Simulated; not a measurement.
# Li2O (111) on Zr(0001): work function and capacitance, part 2 of 6

How does Li2O (111) on Zr(0001) act as a gate dielectric or work-function layer?

Plane-wave DFT, LDA, built-in PAW.

So far, work function, upper face (eV): step 2 (the bare metal) 4.31.

**3. Film on the metal, relaxed, 7 atoms, units 1**

System of this step: 1 unit of Li2O (111) on Zr(0001). The cell holds 7 atoms: 4 Zr, 2 Li and 1 O. Cell: a = 3.267 Å, b = 3.267 Å, c = 29.527 Å, α = 90.0°, β = 90.0°, γ = 120.0°. Regions: metal, 4 atoms (4 Zr); film, 3 atoms (2 Li and 1 O). Vacuum lies along c.

The structure is relaxed first, because levels and dipoles at a surface follow the positions of the outer atoms.

Input file input.yaml:

```yaml
crystal:
  lattice:
    - [3.26683333, 0.0, 0.0]
    - [-1.63341666, 2.82916065, 0.0]
    - [0.0, 0.0, 29.5272685544]
  atoms:
    - { symbol: Zr, position: [0.33333333, 0.66666667, 0.3048029987] }
    - { symbol: Zr, position: [0.0, 0.0, 0.3911456667] }
    - { symbol: Zr, position: [0.33333333, 0.66666667, 0.4774883346] }
    - { symbol: Zr, position: [0.0, 0.0, 0.5638310026] }
    - { symbol: Li, position: [0.3333333333, 0.6666666667, 0.6500292906] }
    - { symbol: O, position: [0.9999999933, 6.7e-09, 0.6726131459] }
    - { symbol: Li, position: [0.6666666633, 0.3333333367, 0.6951970013] }
kpoints:
  mp_grid: { grid: [12, 12, 1] }
hamiltonian:
  xc: lda
scf:
  occupations: { method: fermi_dirac, width: 0.1 }
  convergence: { dr2_threshold: 1.0e-09 }
efield:
  axis: 3
  dipole_correction: true
  ramp_position: 0.97
  ramp_width: 0.06
relax:
  f_tol: 0.005
  max_steps: 90
  constraints: [{ sites: [0, 1] }]
output:
  write_potential: true
  write_density: true
  volumetric_format: npy
```

Started as:

```sh
$ dft run input.yaml --threads 4 --pin off --max-ram 8192MiB --backend cpu --events-out ev --progress --plain --runs-dir out
```

Numbers of over 12 decimals in the logs are rounded to 6 here.

The log of the run:

```text
[...]
Crystal: 7 atoms, lattice volume = 272.903 Å³
Basis set: ecut = 420 eV, 5439 PW (Γ)
Bands: 37, of which v1, the nominal top of the filled ones, is band 30 counted from 1 (29 counted from 0)
Symmetry: 6 space group operations
[...]
k-points: 19 of 144 (time reversal used)
[...]
SCF iter   1: F=—  HF=-17269.030300 eV  |F-HF|=—  |Δ(HF+E_count)|=         —  Δρ=6.47e-3  dr2=1.32e0  ethr=1.77e-3  p=0.066 e·Å  D=4.34e-2 V/Å  ΔV_dip=-1.28 eV  dr2_dipole=6.27e-1  V_vac-E_F(+/−)=2.95/4.23 eV  ⟨swp⟩=7.8  Hψ=3058  notcnv=0
[...]
SCF iter  11: F=-17268.996860 eV  HF=-17268.996860 eV  |F-HF|=7.17e-10  |Δ(HF+E_count)|=   1.55e-9  Δρ=2.85e-7  dr2=9.56e-10  ethr=1.67e-12  p=0.108 e·Å  D=7.17e-2 V/Å  ΔV_dip=-2.12 eV  dr2_dipole=7.02e-11  V_vac-E_F(+/−)=2.25/4.36 eV  ⟨swp⟩=8.3  Hψ=4168  notcnv=0
SCF 1 converged in 11 iterations: F = -17268.996860 eV  dr2 = 9.56e-10
[...]
relax step   1: F+E_penalty+E_count = -17268.99686003 eV  Δ(F+E_penalty+E_count) = +0.000e0 eV  max|allowed force component| = 4.890e-1 eV/Å  Δτ_max = 0.0000 Å  (11 SCF iters, accepted)
[...]
SCF iter   1: F=—  HF=-17269.263896 eV  |F-HF|=—  |Δ(HF+E_count)|=         —  Δρ=9.76e-3  dr2=6.99e0  ethr=3.10e-3  p=0.108 e·Å  D=7.17e-2 V/Å  ΔV_dip=-2.12 eV  dr2_dipole=1.92e0  V_vac-E_F(+/−)=2.31/4.43 eV  ⟨swp⟩=4.1  Hψ=1915  notcnv=0
[...]
SCF iter  12: F=-17269.078791 eV  HF=-17269.078791 eV  |F-HF|=2.33e-10  |Δ(HF+E_count)|=  6.08e-10  Δρ=2.54e-7  dr2=5.88e-10  ethr=1.67e-12  p=0.104 e·Å  D=6.92e-2 V/Å  ΔV_dip=-2.04 eV  dr2_dipole=6.49e-11  V_vac-E_F(+/−)=2.31/4.36 eV  ⟨swp⟩=7.3  Hψ=3643  notcnv=0
SCF 2 converged in 12 iterations: F = -17269.078791 eV  dr2 = 5.88e-10
relax step   2: F+E_penalty+E_count = -17269.07879134 eV  Δ(F+E_penalty+E_count) = -8.193e-2 eV  max|allowed force component| = 2.849e-1 eV/Å  Δτ_max = 0.1985 Å  (12 SCF iters, accepted)
[...]
SCF iter  13: F=-17269.143126 eV  HF=-17269.143126 eV  |F-HF|=1.46e-11  |Δ(HF+E_count)|=  5.97e-10  Δρ=2.19e-7  dr2=2.22e-10  ethr=1.67e-12  p=0.117 e·Å  D=7.77e-2 V/Å  ΔV_dip=-2.29 eV  dr2_dipole=1.66e-11  V_vac-E_F(+/−)=2.07/4.36 eV  ⟨swp⟩=8.0  Hψ=4019  notcnv=0
SCF 3 converged in 13 iterations: F = -17269.143126 eV  dr2 = 2.22e-10
relax step   3: F+E_penalty+E_count = -17269.14312644 eV  Δ(F+E_penalty+E_count) = -6.434e-2 eV  max|allowed force component| = 1.754e-1 eV/Å  Δτ_max = 0.1918 Å  (13 SCF iters, accepted)
[...]
relax step   4: F+E_penalty+E_count = -17269.20064226 eV  Δ(F+E_penalty+E_count) = -5.752e-2 eV  max|allowed force component| = 1.685e-1 eV/Å  Δτ_max = 0.1946 Å  (16 SCF iters, accepted)
[...]
relax step   5: F+E_penalty+E_count = -17269.24090294 eV  Δ(F+E_penalty+E_count) = -4.026e-2 eV  max|allowed force component| = 8.812e-2 eV/Å  Δτ_max = 0.1938 Å  (16 SCF iters, accepted)
[...]
relax step   6: F+E_penalty+E_count = -17269.25112199 eV  Δ(F+E_penalty+E_count) = -1.022e-2 eV  max|allowed force component| = 2.368e-1 eV/Å  Δτ_max = 0.1914 Å  (14 SCF iters, accepted)
[...]
relax step   7: F+E_penalty+E_count = -17269.25896470 eV  Δ(F+E_penalty+E_count) = -7.843e-3 eV  max|allowed force component| = 5.684e-2 eV/Å  Δτ_max = 0.0798 Å  (11 SCF iters, accepted)
[...]
relax step   8: F+E_penalty+E_count = -17269.25981795 eV  Δ(F+E_penalty+E_count) = -8.532e-4 eV  max|allowed force component| = 3.684e-3 eV/Å  Δτ_max = 0.0214 Å  (10 SCF iters, accepted)
SCF iter   1: F=—  HF=-17269.260292 eV  |F-HF|=—  |Δ(HF+E_count)|=         —  Δρ=2.59e-4  dr2=2.78e-3  ethr=6.16e-5  p=0.102 e·Å  D=6.76e-2 V/Å  ΔV_dip=-2.00 eV  dr2_dipole=1.01e-5  V_vac-E_F(+/−)=2.36/4.36 eV  ⟨swp⟩=1.9  Hψ=1192  notcnv=0
[...]
SCF iter   9: F=-17269.259834 eV  HF=-17269.259834 eV  |F-HF|=6.91e-10  |Δ(HF+E_count)|=  6.80e-10  Δρ=2.66e-7  dr2=8.78e-10  ethr=1.67e-12  p=0.102 e·Å  D=6.77e-2 V/Å  ΔV_dip=-2.00 eV  dr2_dipole=4.22e-11  V_vac-E_F(+/−)=2.36/4.36 eV  ⟨swp⟩=7.2  Hψ=4552  notcnv=0
SCF 9 converged in 9 iterations: F = -17269.259834 eV  dr2 = 8.78e-10
relax step   9: F+E_penalty+E_count = -17269.25983394 eV  Δ(F+E_penalty+E_count) = -1.599e-5 eV  max|allowed force component| = 1.644e-3 eV/Å  Δτ_max = 0.0059 Å  (9 SCF iters, accepted)
NSCF: frozen V_eff on 19 k-points
[...]
SCF converged after 9 iterations
Free energy (F): -17269.259834 eV
[...]
Internal energy: -17269.014384 eV  (E = F + TS)
E sigma→0 (E₀):  -17269.137109 eV
Entropy (-TS):   -0.245450 eV (-35.064 meV/atom)
Fermi energy:    3.456400 eV
Dipole field:    D = 0.067741 V/Å  (p = 0.102164 e·Å, saw-weighted, corrected)
Work function:   Φ+ = 2.3624 eV   Φ− = 4.3626 eV
[...]
--- Forces (eV/Å), atoms counted from 1 ---
  atom   1  Zr     0.00000000     0.00000000     0.78422316
  atom   2  Zr    -0.00000000    -0.00000000    -0.78385301
  atom   3  Zr    -0.00000000     0.00000000    -0.00036809
  atom   4  Zr     0.00000000    -0.00000000     0.00131408
  atom   5  Li     0.00000000     0.00000000    -0.00071286
  atom   6  O      0.00000000    -0.00000000    -0.00164380
  atom   7  Li    -0.00000000    -0.00000000     0.00127768
  max |Σ_I F_I| component: 2.37e-4 eV/Å
--- Band table (eV; the first three rows and the last of 19) ---
  k-point 0: bands = [... 26 lower, 3.2951, 3.4398, 4.0444, 4.1560, 4.1560, 4.2014, 4.2014, 4.4199, ... 3 higher]
  k-point 1: bands = [... 26 lower, 3.3327, 3.4484, 3.7321, 3.9435, 4.0205, 4.0886, 4.2860, 4.3465, ... 3 higher]
  k-point 2: bands = [... 26 lower, 3.0169, 3.2101, 3.3854, 3.6318, 3.7525, 3.8289, 4.1556, 4.5338, ... 3 higher]
  k-point 18: bands = [... 26 lower, 2.3575, 2.7123, 2.9233, 3.2173, 3.5463, 3.5957, 3.6557, 3.7390, ... 3 higher]
--- Relaxed structure (9 steps of the walk, 9 accepted, 0 SCFs on fresh bases) ---
  F+E_penalty+E_count = -17269.25983394 eV   max|allowed force component| = 1.644e-3 eV/Å
  atoms:
    - { symbol: Zr, position: [0.333333, 0.666667, 0.3048029987] }
[...]
- { symbol: Zr, position: [0.333333, 0.666667, 0.475677] }
[...]
- { symbol: Li, position: [0.333333, 0.666667, 0.627419] }
    - { symbol: O, position: [1.0, -4.3135480402447816e-17, 0.641670] }
    - { symbol: Li, position: [0.666667, 0.333333, 0.663437] }
```

The job ended after 50 s (4 threads of Arm Neoverse V1, shared host; peak memory 0.6 GiB).

The steps of the relaxation:

```csv
step,energy less that of the first step (eV),largest force component (eV/Å)
1,0.0000,0.4890
2,-0.0819,0.2849
3,-0.1463,0.1754
4,-0.2038,0.1685
5,-0.2440,0.0881
6,-0.2543,0.2368
7,-0.2621,0.0568
8,-0.2630,0.0037
9,-0.2630,0.0016
```

Forces are held to the 6 operations that the run works with; a distortion that breaks them can't arise in this run.

The atoms that moved most (Å):

```csv
atom,dx,dy,dz,length
Li7,0.000,0.000,-0.938,0.938
O6,0.000,0.000,-0.914,0.914
Li5,0.000,0.000,-0.668,0.668
Zr4,0.000,0.000,-0.133,0.133
Zr3,0.000,0.000,-0.053,0.053
```

Numbers from this step:

* energy at zero smearing: -17269.1371 eV
* work function, upper face: 2.362 eV
* dipole along the normal: 0.1022 e·Å
* step between the vacuum levels: -2.000 eV

Running mean over 2.549 and then 2.667 Å of the planar mean; the ramp of the sawtooth is left out. The electron's electrostatic potential energy less the Fermi level by z:

```csv
z (Å),electron's electrostatic potential energy less the Fermi level (eV)
4,4.35
5,4.27
6,3.65
7,0.784
8,-3.62
9,-7.10
10,-7.99
11,-8.00
12,-8.15
13,-8.20
14,-8.25
15,-8.28
16,-8.30
17,-7.64
18,-6.41
19,-4.75
20,-2.51
21,-0.0417
22,1.66
23,2.17
24,2.31
25,2.35
26,2.36
```

The relaxation took 9 steps and lowered the energy by 0.26 eV; the largest force on the free atoms ends at 0.0016 eV/Å.

The work function is now 2.36 eV, -1.95 eV from the bare metal.

**4. Single point, 7 atoms, units 1, field 0.1 V/Å**

A sawtooth potential applies the field, turning back in the middle of the vacuum. With the dipole correction the typed value is the field outside the slab. The induced dipole is small, so the SCF threshold is tight.

Input file input.yaml:

```yaml
crystal:
  lattice:
    - [3.2668333279, -2.9e-09, 0.0]
    - [-1.6334166614, 2.8291606533, 0.0]
    - [0.0, 0.0, 29.5272685544]
  atoms:
    - { symbol: Zr, position: [0.3333333333, 0.6666666667, 0.3048029987] }
    - { symbol: Zr, position: [0.0, 0.0, 0.3911456667] }
    - { symbol: Zr, position: [0.3333333333, 0.6666666667, 0.4756774848] }
    - { symbol: Zr, position: [0.0, 0.0, 0.5593224282] }
    - { symbol: Li, position: [0.3333333333, 0.6666666667, 0.6274186976] }
    - { symbol: O, position: [1.0, 0.0, 0.6416703595] }
    - { symbol: Li, position: [0.6666666667, 0.3333333333, 0.6634367271] }
kpoints:
  mp_grid: { grid: [12, 12, 1] }
hamiltonian:
  xc: lda
scf:
  occupations: { method: fermi_dirac, width: 0.1 }
  convergence: { dr2_threshold: 1.0e-10 }
efield:
  axis: 3
  dipole_correction: true
  ramp_position: 0.97
  ramp_width: 0.06
  amplitude: 0.1
output:
  write_potential: true
  write_density: true
  volumetric_format: npy
```

The log of the run:

```text
[...]
Crystal: 7 atoms, lattice volume = 272.903 Å³
Basis set: ecut = 420 eV, 5439 PW (Γ)
Bands: 37, of which v1, the nominal top of the filled ones, is band 30 counted from 1 (29 counted from 0)
Symmetry: 6 space group operations
[...]
k-points: 19 of 144 (time reversal used)
[...]
SCF iter   1: F=—  HF=-17275.309107 eV  |F-HF|=—  |Δ(HF+E_count)|=         —  Δρ=5.61e-2  dr2=1.11e2  ethr=3.10e-3  p=0.072 e·Å  D=4.75e-2 V/Å  ΔV_dip=-1.40 eV  dr2_dipole=4.27e1  V_vac-E_F(+/−)=8.79/7.48 eV  ⟨swp⟩=10.9  Hψ=3679  notcnv=0
[...]
SCF iter  23: F=-17269.274201 eV  HF=-17269.274201 eV  |F-HF|=1.46e-11  |Δ(HF+E_count)|=  1.67e-10  Δρ=5.21e-8  dr2=3.99e-11  ethr=1.00e-12  p=0.185 e·Å  D=1.23e-1 V/Å  ΔV_dip=-3.62 eV  dr2_dipole=1.96e-11  V_vac-E_F(+/−)=2.88/3.79 eV  ⟨swp⟩=8.3  Hψ=3117  notcnv=0
SCF 1 converged in 23 iterations: F = -17269.274201 eV  dr2 = 3.99e-11
[...]
SCF converged after 23 iterations
Free energy (F): -17269.274201 eV
[...]
Internal energy: -17269.029326 eV  (E = F + TS)
E sigma→0 (E₀):  -17269.151764 eV
Entropy (-TS):   -0.244875 eV (-34.982 meV/atom)
Fermi energy:    3.456761 eV
Dipole field:    D = 0.122711 V/Å  (p = 0.185068 e·Å, saw-weighted, corrected)
Work function:   not extracted (applied field tilts the vacuum); planar V_es + V_field profile in the machine report
[...]
--- Band table (eV; the first three rows and the last of 19) ---
  k-point 0: bands = [... 26 lower, 3.3166, 3.4271, 4.0435, 4.1570, 4.1570, 4.2018, 4.2018, 4.4214, ... 3 higher]
  k-point 1: bands = [... 26 lower, 3.3307, 3.4623, 3.7327, 3.9440, 4.0172, 4.0900, 4.2869, 4.3469, ... 3 higher]
  k-point 2: bands = [... 26 lower, 3.0150, 3.2100, 3.3854, 3.6298, 3.7624, 3.8382, 4.1559, 4.5358, ... 3 higher]
  k-point 18: bands = [... 26 lower, 2.3580, 2.7128, 2.9234, 3.2172, 3.5477, 3.5969, 3.6554, 3.7392, ... 3 higher]
```

The job ended after 15 s (4 threads; peak memory 0.63 GiB; 56 s of CPU time).

In the SCF lines HF is the Harris–Foulkes energy and dr2 the Hartree energy of the density residual, in eV; the loop may stop once dr2 is under the threshold and the program's other checks hold. Hψ counts applications of the Hamiltonian.

This step gave:

* energy at zero smearing: -17269.1518 eV
* dipole along the normal: 0.1851 e·Å

The dipole is 0.185 e·Å.

**5. Single point, 7 atoms, units 1, field -0.1 V/Å**

input.yaml, as its differences from that of step 4:

```diff
@@ -25,3 +25,3 @@
   ramp_width: 0.06
-  amplitude: 0.1
+  amplitude: -0.1
 output:
```

The log of the run:

```text
[...]
Crystal: 7 atoms, lattice volume = 272.903 Å³
Basis set: ecut = 420 eV, 5439 PW (Γ)
Bands: 37, of which v1, the nominal top of the filled ones, is band 30 counted from 1 (29 counted from 0)
Symmetry: 6 space group operations
[...]
k-points: 19 of 144 (time reversal used)
[...]
SCF iter   1: F=—  HF=-17275.322200 eV  |F-HF|=—  |Δ(HF+E_count)|=         —  Δρ=5.60e-2  dr2=1.11e2  ethr=3.10e-3  p=-0.072 e·Å  D=-4.76e-2 V/Å  ΔV_dip=1.40 eV  dr2_dipole=4.19e1  V_vac-E_F(+/−)=7.44/8.68 eV  ⟨swp⟩=10.8  Hψ=3691  notcnv=0
[...]
SCF iter  21: F=-17269.253789 eV  HF=-17269.253789 eV  |F-HF|=5.46e-11  |Δ(HF+E_count)|=   3.53e-9  Δρ=9.61e-8  dr2=6.66e-11  ethr=1.00e-12  p=0.019 e·Å  D=1.23e-2 V/Å  ΔV_dip=-0.36 eV  dr2_dipole=7.98e-12  V_vac-E_F(+/−)=1.88/4.88 eV  ⟨swp⟩=8.3  Hψ=3472  notcnv=0
SCF 1 converged in 21 iterations: F = -17269.253789 eV  dr2 = 6.66e-11
[...]
SCF converged after 21 iterations
Free energy (F): -17269.253789 eV
[...]
Internal energy: -17269.007848 eV  (E = F + TS)
E sigma→0 (E₀):  -17269.130818 eV
Entropy (-TS):   -0.245942 eV (-35.135 meV/atom)
Fermi energy:    3.451291 eV
Dipole field:    D = 0.012305 V/Å  (p = 0.018557 e·Å, saw-weighted, corrected)
Work function:   not extracted (applied field tilts the vacuum); planar V_es + V_field profile in the machine report
[...]
--- Band table (eV; the first three rows and the last of 19) ---
  k-point 0: bands = [... 26 lower, 3.2685, 3.4488, 4.0406, 4.1503, 4.1503, 4.1962, 4.1962, 4.4137, ... 3 higher]
  k-point 1: bands = [... 26 lower, 3.3259, 3.4347, 3.7268, 3.9382, 4.0193, 4.0825, 4.2803, 4.3413, ... 3 higher]
  k-point 2: bands = [... 26 lower, 3.0141, 3.2054, 3.3805, 3.6286, 3.7359, 3.8184, 4.1507, 4.5269, ... 3 higher]
  k-point 18: bands = [... 26 lower, 2.3522, 2.7070, 2.9184, 3.2126, 3.5402, 3.5897, 3.6512, 3.7340, ... 3 higher]
```

Elapsed: 14 s, on 4 threads; peak memory 0.63 GiB; 54 s of CPU time.

Numbers from this step:

```
energy at zero smearing : -17269.1308 eV
dipole along the normal : 0.01856 e·Å
```

The dipole is 0.0186 e·Å.

[end of part 2 of 6]

[Logs are printed without paths, hosts, clocks, repeated set-up lines and the standing remarks that a program may print on its own settings, such as how far it seeks lower states.]

[Hosts, paths, dates, database ids (printed as entryN), source tags and the programs' standing remarks are cut or masked in the printed files.]

[Maps of the electrostatic potential energy from the program leave out the sawtooth potential of an applied field or a dipole correction, so their vacuum need not be flat; planar profiles and work functions include it.]
